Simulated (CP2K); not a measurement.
# Core excitations of furfural, part 3 of 3

Wanted: line positions and strengths at the C K edge of furfural.

CP2K 2026.2; core excitations of furfural by linear-response TDDFT with core-valence separation.

So far. Step 6 (Another basis, C K edge): Against PBEh(45%) in aug-cc-pVDZ, the leading lines move by -0.22 eV (C2, to 281.35), -0.28 eV (C3, to 282.05), -0.26 eV (C4, to 280.76), -0.27 eV (C5, to 281.82) and -0.26 eV (C6, to 282.08); the strength of C2's goes from 0.0598 to 0.0628. Step 7 (Full TDDFT, C K edge): Against PBEh(45%) in aug-cc-pVDZ, the leading lines move by 0.00 eV (C2, to 281.57), -0.01 eV (C3, to 282.32), 0.00 eV (C4, to 281.02), 0.00 eV (C5, to 282.09) and 0.00 eV (C6, to 282.34).

## Step 8: Scalar relativity, C K edge

Level of this step: core excitations by linear-response TDDFT with core-valence separation, all-electron GAPW, PBEh(45%) (CP2K).

Changed: relativity from none to ZORA.

Contents of run.inp:

```
&GLOBAL
  PROJECT mol
  RUN_TYPE ENERGY
  PRINT_LEVEL LOW
  PREFERRED_DIAG_LIBRARY SCALAPACK
&END GLOBAL
&FORCE_EVAL
  &DFT
    BASIS_SET_FILE_NAME EMSL_BASIS_SETS
    POTENTIAL_FILE_NAME POTENTIAL
    AUTO_BASIS RI_XAS MEDIUM
    CHARGE 0
    &MGRID
      CUTOFF 300
      REL_CUTOFF 50
      NGRIDS 5
    &END MGRID
    &QS
      METHOD GAPW
    &END QS
    &POISSON
      PERIODIC NONE
      PSOLVER WAVELET
    &END POISSON
    &SCF
      SCF_GUESS ATOMIC
      EPS_SCF 1.0E-07
      MAX_SCF 60
    &END SCF
    &RELATIVISTIC
      METHOD ZORA
      ZORA_TYPE MP
      TRANSFORMATION ATOM
    &END RELATIVISTIC
    &XC
      &XC_FUNCTIONAL
        &HYB_GGA_XC_PBEH
          _BETA 0.45
        &END HYB_GGA_XC_PBEH
      &END XC_FUNCTIONAL
      &HF
        FRACTION 0.45
        &MEMORY
          MAX_MEMORY 6000
        &END MEMORY
      &END HF
    &END XC
    &XAS_TDP
      &DONOR_STATES
        DEFINE_EXCITED BY_INDEX
        ATOM_LIST 2 3 4 5 6
        STATE_TYPES 1s 1s 1s 1s 1s
        N_SEARCH 7
        LOCALIZE
      &END DONOR_STATES
      TAMM_DANCOFF T
      N_EXCITED 30
      GRID C 150 200
      &KERNEL
        RI_REGION 3
        &XC_FUNCTIONAL
          &HYB_GGA_XC_PBEH
            _BETA 0.45
          &END HYB_GGA_XC_PBEH
        &END XC_FUNCTIONAL
        &EXACT_EXCHANGE
          FRACTION 0.45
        &END EXACT_EXCHANGE
      &END KERNEL
    &END XAS_TDP
    &LOCALIZE
    &END LOCALIZE
  &END DFT
  &SUBSYS
    &CELL
      ABC 14 14 14
      PERIODIC NONE
    &END CELL
    &TOPOLOGY
      &CENTER_COORDINATES
      &END CENTER_COORDINATES
    &END TOPOLOGY
    &COORD
      O    -2.729524    1.028709    0.328053
      C    -2.067643    0.013069    0.115117
      C    -0.617900   -0.002215    0.035226
      C     0.356520    0.966616    0.151214
      C     1.605967    0.316891   -0.032646
      C     1.322352   -1.010153   -0.248793
      O    -0.020147   -1.230753   -0.213798
      H    -2.551023   -0.981224   -0.033377
      H     0.169980    2.016847    0.344915
      H     2.593217    0.764594   -0.009918
      H     1.938203   -1.882382   -0.435994
    &END COORD
    &KIND O
      BASIS_SET aug-cc-pVDZ
      POTENTIAL ALL
    &END KIND
    &KIND C
      BASIS_SET aug-cc-pVDZ
      POTENTIAL ALL
    &END KIND
    &KIND H
      BASIS_SET aug-cc-pVDZ
      POTENTIAL ALL
    &END KIND
  &END SUBSYS
&END FORCE_EVAL
```

Command:

```sh
OMP_NUM_THREADS=4 cp2k.psmp -i run.inp -o run.out
```

Numbers of over 12 decimals in the logs are rounded to 6 here.

The program printed:

```text
 [... SCF ...]
 Total energy:                                              -343.266809
 [...]
  # Start of calculations for donor state of type 1s for atom   4 of kind C
    The following localized MO(s) have been associated with the donor state(s)
    based on the overlap with the components of a minimal STO basis:
                                             Spin   MO index     overlap(sum)
                                                1          6          0.96261
[...]
Mulliken population analysis retricted to the associated MO(s) yields:
                                                  Spin  MO index     charge
                                                     1         5      0.970
    Calculations done:
    First singlet XAS excitation energy (eV):                282.608889
  !===========================================================================!
  !     End of TDDFPT driven X-rays absorption spectroscopy calculations      !
  !===========================================================================!
 ENERGY| Total FORCE_EVAL ( QS ) energy [hartree]           -343.266809
```

Wall time 52 s (4 threads of Arm Neoverse V2, shared host); peak memory 2.5 GiB.

Against PBEh(45%) in aug-cc-pVDZ, the leading lines move by +0.30 eV (C2, to 281.87), +0.28 eV (C3, to 282.61), +0.19 eV (C4, to 281.21), +0.21 eV (C5, to 282.30) and +0.27 eV (C6, to 282.61).

## Step 9: Another input, C K edge

In this try the input is made faulty on purpose, to show what that does.

Contents of run.inp:

```
&GLOBAL
  PROJECT mol
  RUN_TYPE ENERGY
  PRINT_LEVEL LOW
  PREFERRED_DIAG_LIBRARY SCALAPACK
&END GLOBAL
&FORCE_EVAL
  &DFT
    BASIS_SET_FILE_NAME EMSL_BASIS_SETS
    POTENTIAL_FILE_NAME POTENTIAL
    AUTO_BASIS RI_XAS MEDIUM
    CHARGE 0
    &MGRID
      CUTOFF 300
      REL_CUTOFF 50
      NGRIDS 5
    &END MGRID
    &QS
      METHOD GAPW
    &END QS
    &POISSON
      PERIODIC NONE
      PSOLVER WAVELET
    &END POISSON
    &SCF
      SCF_GUESS RESTART
      EPS_SCF 1.0E-07
      MAX_SCF 60
    &END SCF
    &XC
      &XC_FUNCTIONAL
        &HYB_GGA_XC_PBEH
          _BETA 0.45
        &END HYB_GGA_XC_PBEH
      &END XC_FUNCTIONAL
      &HF
        FRACTION 0.45
        &MEMORY
          MAX_MEMORY 6000
        &END MEMORY
      &END HF
    &END XC
    &XAS_TDP
      &DONOR_STATES
        DEFINE_EXCITED BY_INDEX
        ATOM_LIST 2 3 4 5 6
        STATE_TYPES 1s 1s 1s 1s 1s
        N_SEARCH 7
        LOCALIZE
      &END DONOR_STATES
      TAMM_DANCOFF T
      N_EXCITED 30
      GRID C 10 15
      &KERNEL
        RI_REGION 3
        &XC_FUNCTIONAL
          &HYB_GGA_XC_PBEH
            _BETA 0.45
          &END HYB_GGA_XC_PBEH
        &END XC_FUNCTIONAL
        &EXACT_EXCHANGE
          FRACTION 0.45
        &END EXACT_EXCHANGE
      &END KERNEL
    &END XAS_TDP
    &LOCALIZE
    &END LOCALIZE
  &END DFT
  &SUBSYS
    &CELL
      ABC 14 14 14
      PERIODIC NONE
    &END CELL
    &TOPOLOGY
      &CENTER_COORDINATES
      &END CENTER_COORDINATES
    &END TOPOLOGY
    &COORD
      O    -2.729524    1.028709    0.328053
      C    -2.067643    0.013069    0.115117
      C    -0.617900   -0.002215    0.035226
      C     0.356520    0.966616    0.151214
      C     1.605967    0.316891   -0.032646
      C     1.322352   -1.010153   -0.248793
      O    -0.020147   -1.230753   -0.213798
      H    -2.551023   -0.981224   -0.033377
      H     0.169980    2.016847    0.344915
      H     2.593217    0.764594   -0.009918
      H     1.938203   -1.882382   -0.435994
    &END COORD
    &KIND O
      BASIS_SET aug-cc-pVDZ
      POTENTIAL ALL
    &END KIND
    &KIND C
      BASIS_SET aug-cc-pVDZ
      POTENTIAL ALL
    &END KIND
    &KIND H
      BASIS_SET aug-cc-pVDZ
      POTENTIAL ALL
    &END KIND
  &END SUBSYS
&END FORCE_EVAL
```

The program printed:

```text
 [... SCF ...]
 Total energy:                                              -343.021004
 [...]
  # Start of calculations for donor state of type 1s for atom   4 of kind C
    The following localized MO(s) have been associated with the donor state(s)
    based on the overlap with the components of a minimal STO basis:
                                             Spin   MO index     overlap(sum)
                                                1          6          0.97841
[...]
Mulliken population analysis retricted to the associated MO(s) yields:
                                                  Spin  MO index     charge
                                                     1         5      0.986
    Calculations done:
    First singlet XAS excitation energy (eV):                282.333334
  !===========================================================================!
  !     End of TDDFPT driven X-rays absorption spectroscopy calculations      !
  !===========================================================================!
 ENERGY| Total FORCE_EVAL ( QS ) energy [hartree]           -343.021004
```

Elapsed: 12 s, on 4 threads; peak memory 2.4 GiB.

The input has a fault: the atomic grid of the kernel is far too coarse. Against PBEh(45%) in aug-cc-pVDZ, the leading lines move by +0.01 eV (C2, to 281.58), 0.00 eV (C3, to 282.33), +0.02 eV (C4, to 281.04), +0.01 eV (C5, to 282.10) and +0.02 eV (C6, to 282.36).

```csv
atom,energy (eV),states,"strength, one atom"
"C2 (bonded to C, O and H)",281.58,1,0.0597
,286.85,2,0.0250
,287.67,1,0.0026
,288.38,1,0.0031
C3 (bonded to 2 C and O),282.33,1,0.0256
,285.12,1,0.0290
,286.24,1,0.0252
,286.62,1,0.0152
C4 (bonded to 2 C and H),281.04,1,0.0452
,284.54,1,0.0057
,285.01,1,0.0082
,285.81,1,0.0044
C5 (bonded to 2 C and H),282.10,1,0.0369
,282.79,1,0.0169
,284.56,1,0.0107
,285.67,1,0.0022
"C6 (bonded to C, O and H)",282.36,1,0.0523
,285.67,1,0.0061
,286.05,1,0.0167
,286.81,1,0.0137
```

## Step 10: The C K edge level by level

```csv
level,exact exchange (%),C2 (eV),C3 (eV),C4 (eV),C5 (eV),C6 (eV)
PBEh(45%),45,281.57,282.33,281.02,282.09,282.34
PBEh(60%),60,285.32,286.63,285.13,286.18,286.34
PBEh(45%) + GW2X,45,288.19,287.87,286.90,288.04,288.09
```

Leading lines.

## Step 11: Results

```json
{
  "C 1s ionisation energy, PBEh(45%) + GW2X": "C2 295.34, C3 293.47, C4 292.74, C5 292.62 and C6 294.01 eV",
  "C K edge, leading lines, PBEh(45%) + GW2X": "C2 288.19 eV, C3 287.87 eV, C4 286.90 eV, C5 288.04 eV and C6 288.09 eV"
}
```

ZORA raises the C K line by 0.30 eV in this basis. At the C K edge the leading line of C2 moves from 281.6 eV (PBEh(45%)) to 285.3 eV (PBEh(60%)); with GW2X it lies at 288.2 eV (PBEh(45%)). At PBEh(45%) + GW2X the leading lines run from C4 (bonded to 2 C and H) to C2 (bonded to C, O and H) over 1.29 eV. Lines are vertical, at one geometry, with no vibrational structure. GW2X ionisation energies and lines can be off by 1 to 2 eV either way, and a good line position may hide errors that cancel. These values hold no scalar relativity, about 0.1 eV for C 1s. Rydberg lines, and the discretised continuum above threshold, depend on the basis and the box.

[Banner, clock and machine lines of the logs are left out without a mark of their own.]

[Logs are printed without paths, hosts, clocks, repeated set-up lines and the standing remarks that a program may print on its own settings, such as how far it seeks lower states.]

[Hosts, paths, dates, database ids (printed as entryN), source tags and the programs' standing remarks are cut or masked in the printed files.]
